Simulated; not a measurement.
# Electron–phonon scattering in TaAs (I4_1md), part 3 of 4

Wanted: the electron–phonon coupling λ, α²F(ω) and the phonon-limited resistivity of TaAs (I4_1md), on meshes from cheap to dear.

DFT PBE, scalar-relativistic, plane waves, PAW; PAW set soft_1.

So far. Step 3 (Tight relaxation): The largest force is now 6.4e-5 eV/Å and the largest stress component 0.0016 GPa, small enough for phonons. Step 4 (Phonons by linear response: q 2×2×2, k 6×6×6): Among the solved wavevectors the lowest mode, translations apart, is 59 cm⁻¹, so these are real on this k mesh. The relaxed cell has a = 3.462, c = 11.741 Å (conventional setting).

## 5. Electron–phonon run: q 2×2×2, k 6×6×6, scattering 12×12×12

A first run on coarse meshes.

File input.yaml:

```yaml
crystal:
  lattice:
    - [-1.7312261078, 1.7312261078, 5.8706390843]
    - [1.7312261078, -1.7312261078, 5.8706390843]
    - [1.7312261078, 1.7312261078, -5.8706390843]
  atoms:
    - { symbol: Ta, position: [0.5001605759, 1.0001605759, 0.5] }
    - { symbol: Ta, position: [0.7501605759, 0.7501605759, 0.0] }
    - { symbol: As, position: [0.0824388441, 0.5824388441, 0.5] }
    - { symbol: As, position: [0.3324388441, 0.3324388441, 0.0] }
kpoints:
  mp_grid: { grid: [6, 6, 6] }
hamiltonian:
  xc: pbe
  pseudopotentials: { kind: paw, paw: { folder: soft_1 } }
scf:
  occupations: { method: methfessel_paxton, width: 0.2 }
output:
  eigenvalues: true
phonons:
  method: dfpt
  qmesh: [2, 2, 2]
  temperatures: { t_max: 1000, t_step: 50 }
  qpath:
    path:
      - [[0.0, 0.0, 0.0], [0.0, 0.0, 0.5], [0.25, 0.25, 0.25], [0.0, 0.5, 0.0], [0.0, 0.0, 0.0], [0.5, 0.5, -0.5], [0.27174087, 0.72825913, -0.27174087]]
      - [[-0.27174087, 0.27174087, 0.27174087], [0.0, 0.0, 0.0]]
      - [[0.0, 0.0, 0.5], [-0.04348173, 0.04348173, 0.5]]
      - [[0.5, 0.5, -0.04348173], [0.5, 0.5, -0.5]]
    npoints: 10
  electrical_resistivity:
    mesh: [12, 12, 12]
    temperatures: [20.0, 50.0, 77.0, 100.0, 150.0, 200.0, 300.0, 400.0, 600.0, 800.0]
  superconductivity: { mesh: [12, 12, 12], eliashberg_equations: false }
  electron_occupations: "off"
```

Command:

```
$ dft run input.yaml --threads 4 --pin off --max-ram 12288MiB --backend cpu --events-out ev --progress --plain --runs-dir out
```

Numbers of over 12 decimals in the logs are rounded to 6 here.

The program printed:

```text
[...]
Crystal: 4 atoms, lattice volume = 70.381 Å³
Basis set: ecut = 420 eV, 1395 PW (Γ), exchange–correlation on 96×96×96 points (8 copies of the dense FFT grid, shifted against one another)
Bands: 34, of which v1, the nominal top of the filled ones, is band 28 counted from 1 (27 counted from 0)
Symmetry: 8 space group operations
k-points: 30 of 216 (time reversal used)
[...]
SCF iter   1: F=—  HF=-29581.332995 eV  |F-HF|=—  |Δ(HF+E_count)|=         —  Δρ=4.26e-2  dr2=1.42e0  ethr=3.10e-3  ⟨swp⟩=5.0  Hψ=3457  notcnv=0
[...]
SCF iter  11: F=-29580.910312 eV  HF=-29580.910312 eV  |F-HF|=1.82e-11  |Δ(HF+E_count)|=  2.91e-11  S|Δr|=    0.00e0  Δρ=7.51e-8  dr2=1.86e-12  ethr=1.00e-12  ⟨swp⟩=10.6  Hψ=5389  notcnv=0
SCF 1 converged in 11 iterations: F = -29580.910312 eV  dr2 = 1.86e-12
[...]
SCF iter   3: F=-29580.910312 eV  HF=-29580.910312 eV  |F-HF|=3.64e-12  |Δ(HF+E_count)|=  7.28e-12  S|Δr|=    0.00e0  Δρ=9.68e-8  dr2=5.55e-12  ethr=1.00e-12  ⟨swp⟩=2.3  Hψ=1934  notcnv=0
SCF 2 converged in 3 iterations: F = -29580.910312 eV  dr2 = 5.55e-12
k-points: 68 of 216 (irreducible under 2 space group operations, time reversal used)
[...]
SCF iter   6: F=-29580.911208 eV  HF=-29580.911208 eV  |F-HF|=1.46e-11  |Δ(HF+E_count)|=  2.91e-11  Δρ=3.90e-7  dr2=7.74e-11  ethr=1.00e-12  ⟨swp⟩=7.2  Hψ=8954  notcnv=0
SCF 3 converged in 6 iterations: F = -29580.911208 eV  dr2 = 7.74e-11
[...]
k-points: 476 of 1728 (irreducible under 2 space group operations, time reversal used)
[...]
SCF iter   7: F=-29580.932674 eV  HF=-29580.932674 eV  |F-HF|=1.46e-11  |Δ(HF+E_count)|=  5.82e-11  Δρ=1.67e-7  dr2=1.52e-11  ethr=1.00e-12  ⟨swp⟩=8.4  Hψ=58548  notcnv=0
SCF 4 converged in 7 iterations: F = -29580.932674 eV  dr2 = 1.52e-11
[...]
SCF iter   1: F=—  HF=-29581.332995 eV  |F-HF|=—  |Δ(HF+E_count)|=         —  Δρ=4.26e-2  dr2=1.42e0  ethr=3.10e-3  ⟨swp⟩=5.0  Hψ=3457  notcnv=0
[...]
SCF iter  11: F=-29580.910312 eV  HF=-29580.910312 eV  |F-HF|=3.64e-12  |Δ(HF+E_count)|=  2.91e-11  S|Δr|=    0.00e0  Δρ=7.52e-8  dr2=1.86e-12  ethr=1.00e-12  ⟨swp⟩=3.0  Hψ=2798  notcnv=0
SCF 5 converged in 11 iterations: F = -29580.910312 eV  dr2 = 1.86e-12
[...]
SCF converged after 11 iterations
[...]
Free energy (F): -29580.910312 eV
[...]
Internal energy: -29580.911803 eV  (E = F + TS)
E sigma→0 (E₀):  -29580.910685 eV
Entropy (-TS):   0.001491 eV (0.373 meV/atom)
Fermi energy:    16.423566 eV
[...]
--- Band table (eV; the first three rows and the last of 30) ---
  k-point 0: bands = [... 24 lower, 14.1269, 14.5341, 14.7980, 14.7980, 17.3160, 17.9785, 18.7471, 19.4568, ... 2 higher]
  k-point 1: bands = [... 24 lower, 13.3321, 14.6414, 15.4057, 15.5545, 16.7567, 16.8188, 18.6009, 19.2797, ... 2 higher]
  k-point 2: bands = [... 24 lower, 12.4914, 13.7607, 15.3703, 15.5931, 17.3570, 18.3887, 18.4154, 19.7629, ... 2 higher]
  k-point 29: bands = [... 24 lower, 13.6853, 13.6853, 15.4727, 15.4727, 17.6288, 17.6288, 18.7046, 18.7046, ... 2 higher]
[...]
ASR residual: 2.923e-5 → 0.000e0 eV/Å²; symmetrization residual: 7.191e-8 eV/Å²
  ASR residual per site (eV/Å²): 1.98e-5 1.98e-5 2.92e-5 2.92e-5
[...]
--- Phonons (arbitrary-q DFPT): 4 irreducible q on the 2×2×2 mesh ---
[...]
interpolated dispersion: 94 rows × 12 modes
[...]
--- Electrical resistivity: potentials and phonons of a 2×2×2 supercell ---
  scattering by harmonic phonons alone, with no dipole-dipole term; scattering by other electrons, impurities, surfaces and spin disorder is left out, and so is spin–orbit coupling
  the resistivity is that of a variational response, whose dependence on the energy is improved iteratively
  at the Fermi level of each mesh (of a tensor a third of its trace):
           mesh   spin    states/(eV spin)  plasma energy (eV)         λ      λ_tr    ħω_log (meV)
       12×12×12                     0.1556              1.2209    0.0427    0.0517          17.584
          6×6×6                     0.2967              1.6655    0.0828    0.0969          18.256
          3×3×3                     0.4252              2.2296    0.1405    0.1813          18.296
  resistivity on the deck's mesh, µΩ·cm:
     T (K)       trace/3  mesh converged            xx            yy            zz    lowest order   relaxation time
     20.00     6.8241e-2              no     7.7662e-2     7.7662e-2     4.9399e-2       1.3114e-1         7.2878e-2
     50.00      1.4796e0              no      1.6872e0      1.6872e0      1.0644e0        2.0774e0          1.4750e0
     77.00      4.5565e0              no      5.2191e0      5.2191e0      3.2313e0        5.7070e0          4.4945e0
    100.00      7.8689e0              no      9.0274e0      9.0274e0      5.5521e0        9.4052e0          7.7614e0
    150.00      1.5560e1              no      1.7864e1      1.7864e1      1.0953e1        1.7830e1          1.5380e1
    200.00      2.3102e1              no      2.6510e1      2.6510e1      1.6285e1        2.6193e1          2.2865e1
    300.00      3.7710e1              no      4.3211e1      4.3211e1      2.6707e1        4.3000e1          3.7378e1
    400.00      5.2263e1              no      5.9782e1      5.9782e1      3.7226e1        6.1154e1          5.1850e1
    600.00      8.1749e1              no      9.2889e1      9.2889e1      5.9471e1        1.0617e2          8.1206e1
    800.00      1.1089e2              no      1.2444e2      1.2444e2      8.3807e1        1.6088e2          1.1020e2
  mean free path at 20 K (of a tensor a third of its trace): 33048 nm by what each carries, 19877 by the Fermi surface alone
  Hall coefficient in a weak field at 20 K (a third of the trace): 1.736e-7 m³/C (as a tensor it moves by 39.7 % between the two finest meshes); by each state's relaxation time: 1.612e-7 m³/C; by a constant relaxation time: -4.102e-8 m³/C
[...]
the resistivity times a path that all electrons share, by the Fermi surface of the deck's mesh alone (a third of the trace): 1.372e-14 Ω·m²
  not converged in the mesh (λ; λ_tr; the resistivity at 20 K by 35.49 %; the resistivity at 50 K by 9.71 %; the resistivity at 77 K by 6.05 %; the resistivity at 100 K by 6.42 %; the resistivity at 150 K by 6.69 %; the resistivity at 200 K by 6.58 %; the resistivity at 300 K by 5.88 %; the resistivity at 400 K by 5.15 %; the resistivity at 600 K by 9.77 %; the resistivity at 800 K by 15.15 %): between neighbouring m [...]
  vibrations of 8 cells: unjudged by the run; compare a larger repeat
  the changes of the potential over all sites missed a rigid shift's by 0.00 % (the site terms' by 0.09 %)
  between the force constants' wavevectors the phonons are obtained by Fourier interpolation alone: phonons.electron_occupations is off
--- Superconductivity: potentials and phonons of a 2×2×2 supercell ---
  pairing by harmonic phonons, in the closed forms alone; spin fluctuations are left out, and so is spin–orbit coupling
           mesh         λ    ħω_log (meV)  μ* declared at (meV)
       12×12×12    0.0427          17.584               21.554
          6×6×6    0.0828          18.256               21.821
          3×3×3    0.1405          18.296               21.153
  λ by the species' shares of the modes' patterns: Ta 0.0248, As 0.0179
  transition temperature on the deck's mesh (K), isotropic and anisotropic, restricted to the Fermi surface (FSR) and over the full bandwidth (FBW), and the last with the density of states resolved in a narrower window:
        μ*   McMillan   Allen–Dynes      iso. FSR      iso. FBW    aniso. FSR    aniso. FBW  narrow window
      0.08          -             -             -             -             -             -              -
      0.10          -             -             -             -             -             -              -
      0.12          -             -             -             -             -             -              -
      0.13          -             -             -             -             -             -              -
      0.14          -             -             -             -             -             -              -
      0.16          -             -             -             -             -             -              -
      0.20          -             -             -             -             -             -              -
  not judged without the Eliashberg equations: between neighbouring meshes, the two finest first, λ moves by 93.92 % and 69.75 %
  vibrations of 8 cells: unjudged by the run; compare a larger repeat
[...]
```

It took 4.7 min on 4 threads of Intel Xeon Platinum 8488C (Sapphire Rapids), shared host; peak memory 1.2 GiB.

Numbers from this step:

* resistivity at 300 K: 37.71 μΩ cm, mean of the axes
* coupling constant λ: 0.04268
* density of states at the Fermi level: 0.1556 states/eV a spin and cell
* log mean phonon energy ħω_log: 17.58 meV
* transport coupling constant λ_tr: 0.0521, 0.0521, 0.0509 (xx, yy, zz)
* Drude plasma energy: 1.106, 1.106, 1.424 eV (xx, yy, zz)
* resistivity times mean free path: 160.6, 160.6, 90.19 × 10⁻¹⁶ Ω m² (xx, yy, zz)
* second-moment phonon energy ħω₂: 21.55 meV

Phonon-limited, linearised Boltzmann equation on a 12x12x12 mesh. The resistivity by temperature; values in μΩ cm:

```
temperature (K)  along x  along z
             20   0.0777   0.0494
             50     1.69     1.06
             77     5.22     3.23
            100     9.03     5.55
            150     17.9     10.9
            200     26.5     16.3
            300     43.2     26.7
            400     59.8     37.2
            600     92.9     59.5
            800      124     83.8
```

By its own test the run is not converged in the mesh. λ = 0.0427 and 37.7 μΩ cm at 300 K. The run's own test puts 6 % between its two finest meshes on the component of the resistivity at 300 K that moves most, so it is not converged. By the run's own test λ moves by 94 % between its two finest scattering meshes.

## 6. Resistivity: q 3×3×3, k 9×9×9, scattering 16×16×16

The next rung changes the q mesh, which sets the reach of the force constants and couplings; the k mesh of the density and its response; the scattering mesh, which samples the Fermi surface; the phonon self-energy between the q points, now taken in.

input.yaml: that of step 5 with these lines changed.

```diff
@@ -11,3 +11,3 @@
 kpoints:
-  mp_grid: { grid: [6, 6, 6] }
+  mp_grid: { grid: [9, 9, 9] }
 hamiltonian:
@@ -21,3 +21,3 @@
   method: dfpt
-  qmesh: [2, 2, 2]
+  qmesh: [3, 3, 3]
   temperatures: { t_max: 1000, t_step: 50 }
@@ -31,5 +31,4 @@
   electrical_resistivity:
-    mesh: [12, 12, 12]
+    mesh: [16, 16, 16]
     temperatures: [20.0, 50.0, 77.0, 100.0, 150.0, 200.0, 300.0, 400.0, 600.0, 800.0]
-  superconductivity: { mesh: [12, 12, 12], eliashberg_equations: false }
-  electron_occupations: "off"
+  superconductivity: { mesh: [16, 16, 16] }
```

The program printed:

```text
[...]
Crystal: 4 atoms, lattice volume = 70.381 Å³
Basis set: ecut = 420 eV, 1395 PW (Γ), exchange–correlation on 96×96×96 points (8 copies of the dense FFT grid, shifted against one another)
Bands: 34, of which v1, the nominal top of the filled ones, is band 28 counted from 1 (27 counted from 0)
Symmetry: 8 space group operations
k-points: 75 of 729 (time reversal used)
[...]
SCF iter   1: F=—  HF=-29581.354733 eV  |F-HF|=—  |Δ(HF+E_count)|=         —  Δρ=4.26e-2  dr2=1.44e0  ethr=3.10e-3  ⟨swp⟩=5.0  Hψ=8514  notcnv=0
[...]
SCF iter  11: F=-29580.926378 eV  HF=-29580.926378 eV  |F-HF|=3.64e-12  |Δ(HF+E_count)|=  4.37e-11  S|Δr|=    0.00e0  Δρ=7.42e-8  dr2=1.78e-12  ethr=1.00e-12  ⟨swp⟩=10.1  Hψ=13323  notcnv=0
SCF 1 converged in 11 iterations: F = -29580.926378 eV  dr2 = 1.78e-12
[...]
SCF iter   3: F=-29580.926378 eV  HF=-29580.926378 eV  |F-HF|=1.09e-11  |Δ(HF+E_count)|=  3.64e-12  S|Δr|=    0.00e0  Δρ=1.08e-7  dr2=5.82e-12  ethr=1.00e-12  ⟨swp⟩=3.7  Hψ=5952  notcnv=0
SCF 2 converged in 3 iterations: F = -29580.926378 eV  dr2 = 5.82e-12
[...]
k-points: 205 of 729 (irreducible under 2 space group operations, time reversal used)
[...]
SCF iter   6: F=-29580.925930 eV  HF=-29580.925930 eV  |F-HF|=7.28e-12  |Δ(HF+E_count)|=  6.48e-10  Δρ=3.32e-7  dr2=5.58e-11  ethr=1.00e-12  ⟨swp⟩=7.5  Hψ=27695  notcnv=0
SCF 3 converged in 6 iterations: F = -29580.925930 eV  dr2 = 5.58e-11
[...]
SCF iter   1: F=—  HF=-29581.354733 eV  |F-HF|=—  |Δ(HF+E_count)|=         —  Δρ=4.26e-2  dr2=1.44e0  ethr=3.10e-3  ⟨swp⟩=5.0  Hψ=8514  notcnv=0
[...]
SCF iter  11: F=-29580.926378 eV  HF=-29580.926378 eV  |F-HF|=1.46e-11  |Δ(HF+E_count)|=  4.37e-11  S|Δr|=    0.00e0  Δρ=7.43e-8  dr2=1.79e-12  ethr=1.00e-12  ⟨swp⟩=3.0  Hψ=7004  notcnv=0
SCF 4 converged in 11 iterations: F = -29580.926378 eV  dr2 = 1.79e-12
[...]
SCF converged after 11 iterations
[...]
Free energy (F): -29580.926378 eV
[...]
Internal energy: -29580.926778 eV  (E = F + TS)
E sigma→0 (E₀):  -29580.926478 eV
Entropy (-TS):   0.000399 eV (0.100 meV/atom)
Fermi energy:    16.444626 eV
[...]
--- Band table (eV; the first three rows and the last of 75) ---
  k-point 0: bands = [... 24 lower, 14.1302, 14.5367, 14.7980, 14.7980, 17.3203, 17.9833, 18.7502, 19.4582, ... 2 higher]
  k-point 1: bands = [... 24 lower, 13.6185, 14.4609, 15.1151, 15.2811, 16.8623, 17.3447, 18.9437, 19.0353, ... 2 higher]
  k-point 2: bands = [... 24 lower, 12.9855, 14.5779, 15.4870, 15.7813, 16.5222, 17.1566, 18.3144, 19.5135, ... 2 higher]
  k-point 74: bands = [... 24 lower, 13.6139, 14.1590, 14.9882, 15.7511, 17.2105, 18.2494, 18.2998, 18.7685, ... 2 higher]
[...]
ASR residual: 3.586e-5 → 0.000e0 eV/Å²; symmetrization residual: 6.278e-8 eV/Å²
  ASR residual per site (eV/Å²): 1.64e-5 1.64e-5 3.59e-5 3.59e-5
[...]
--- Phonons (arbitrary-q DFPT): 6 irreducible q on the 3×3×3 mesh ---
[...]
interpolated dispersion: 94 rows × 12 modes
[...]
--- Electrical resistivity: potentials and phonons of a 3×3×3 supercell ---
[...]
at the Fermi level of each mesh (of a tensor a third of its trace):
[...]
16×16×16                     0.1148              1.0447    0.0294    0.0361          17.699
          8×8×8                     0.2441              1.5321    0.0650    0.0778          17.990
          4×4×4                     0.3800              2.1301    0.1031    0.1245          18.870
  resistivity on the deck's mesh, µΩ·cm:
[...]
20.00     7.8187e-2              no     9.2915e-2     9.2915e-2     4.8732e-2       1.4335e-1         8.1473e-2
     50.00      1.4144e0              no      1.6447e0      1.6447e0     9.5387e-1        1.9632e0          1.4107e0
     77.00      4.3260e0              no      5.0387e0      5.0387e0      2.9005e0        5.4295e0          4.2824e0
    100.00      7.5098e0              no      8.7574e0      8.7574e0      5.0147e0        9.0341e0          7.4360e0
    150.00      1.5010e1              no      1.7522e1      1.7522e1      9.9853e0        1.7388e1          1.4892e1
    200.00      2.2447e1              no      2.6204e1      2.6204e1      1.4934e1        2.5814e1          2.2296e1
    300.00      3.6910e1              no      4.2999e1      4.2999e1      2.4733e1        4.3189e1          3.6708e1
    400.00      5.1090e1              no      5.9230e1      5.9230e1      3.4812e1        6.3501e1          5.0851e1
    600.00      7.8289e1              no      8.9099e1      8.9099e1      5.6670e1        1.1800e2          7.7991e1
    800.00      1.0338e2             yes      1.1445e2      1.1445e2      8.1250e1        1.7599e2          1.0293e2
[...]
vibrations of 27 cells: unjudged by the run; compare a larger repeat
[...]
at the force constants' own smearing the fine mesh and the k-points of their solves give squared frequencies that differ by 3.3 % of the larger at the most, at (0, 0, 0)
--- Superconductivity: potentials and phonons of a 3×3×3 supercell ---
           mesh         λ    ħω_log (meV)  μ* declared at (meV)
       16×16×16    0.0294          17.699               22.009
          8×8×8    0.0650          17.990               21.866
          4×4×4    0.1031          18.870               21.854
  λ by the species' shares of the modes' patterns: Ta 0.0167, As 0.0128
  with the Fermi level up to 33.8 meV (the hardest mode) off, states and modes as they are: density of states 0.1126 to 0.1278 /eV of one spin and cell, λ 0.0293 to 0.0315
[...]
0.08          -             -    none_found    none_found    none_found    none_found     none_found
      0.10          -             -    none_found    none_found    none_found    none_found     none_found
      0.12          -             -    none_found    none_found    none_found    none_found     none_found
      0.13          -             -    none_found    none_found    none_found    none_found     none_found
      0.14          -             -    none_found    none_found    none_found    none_found     none_found
      0.16          -             -    none_found    none_found    none_found    none_found     none_found
      0.20          -             -    none_found    none_found    none_found    none_found     none_found
  none_found: no transition down to 0.1 K
  isotope coefficients −∂ln Tc/∂ln M under μ* = 0.13, the force constants as they are, of the isotropic transitions restricted to the Fermi surface and over the full bandwidth: Ta - and -, As - and -
  not converged in the mesh (λ): between neighbouring meshes, the two finest first, λ moves by 120.92 % and 58.64 % and the anisotropic transition temperature over the full bandwidth at μ* = 0.13 by nothing (neither mesh has one) and nothing (neither mesh has one); converged means that the two finest part by at most 2.00 % and 5.00 %
  vibrations of 27 cells: unjudged by the run; compare a larger repeat
[...]
```

Elapsed: 41 min, on 4 threads; peak memory 6.2 GiB; 2.7 h of CPU time.

This step gave:

```yaml
gap_by_band_count: 0.01672 eV
metallic_on_mesh: yes
gap_on_the_k_mesh: 0 eV
zero_point_energy: 0.1334 eV/cell
highest_frequency_solved_or_plainly_interpolated: 273.1 cm⁻¹
debye_temperature_second_moment: 354 K
resistivity_at_300_k: 36.91 μΩ cm, mean of the axes
coupling_constant_lambda: 0.02942
density_of_states_at_the_fermi_level: 0.1148 states/eV a spin and cell
log_mean_phonon_energy_omega_log: 17.7 meV
transport_coupling_constant_lambda_tr: 0.03641, 0.03641, 0.03549 (xx, yy, zz)
drude_plasma_energy: 0.9321, 0.9321, 1.24 eV (xx, yy, zz)
resistivity_times_mean_free_path: 224.8, 224.8, 119.2 × 10⁻¹⁶ Ω m² (xx, yy, zz)
second_moment_phonon_energy_omega: 22.01 meV
```

Solved on the 3×3×3 mesh alone; all other wavevectors are interpolated. The phonon branches at the labelled points (cm⁻¹):

```
     point  branch 1  branch 2  branch 3  branch 4  branch 9  branch 10  branch 11  branch 12
         Γ         0         0         0       120       242        244        244        250
   halfway        74        88       131       135       229        244        256        268
         X        97        97       109       109       248        248        273        273
   halfway        96        96       110       110       248        248        273        273
         P        96        96       110       110       247        247        273        273
   halfway       102       114       119       127       237        244        260        273
         N        98       121       124       147       232        242        250        272
   halfway        70        91       107       119       237        244        248        262
         Γ         0         0         0       120       242        244        244        250
   halfway        37        37        62       115       243        247        247        248
         M        60        60       106       106       244        244        250        250
   halfway        78        85        99       126       236        246        248        259
         S        96       108       136       147       232        243        249        271
jump to S0        96       108       136       147       232        243        249        271
   halfway        78        96       111       120       237        244        249        264
         Γ         0         0         0       120       242        244        244        250
 jump to X        97        97       109       109       248        248        273        273
   halfway        97        97       110       110       248        248        272        272
         R        97        97       111       111       247        247        272        272
 jump to G        97        97       111       111       247        247        272        272
   halfway        96        96       106       106       237        237        259        259
         M        60        60       106       106       244        244        250        250
```

(Part 3 of 4 ends here.)

[Logs are printed without paths, hosts, clocks, repeated set-up lines and the standing remarks that a program may print on its own settings, such as how far it seeks lower states.]

[Hosts, paths, dates, database ids (printed as entryN), source tags and the programs' standing remarks are cut or masked in the printed files.]
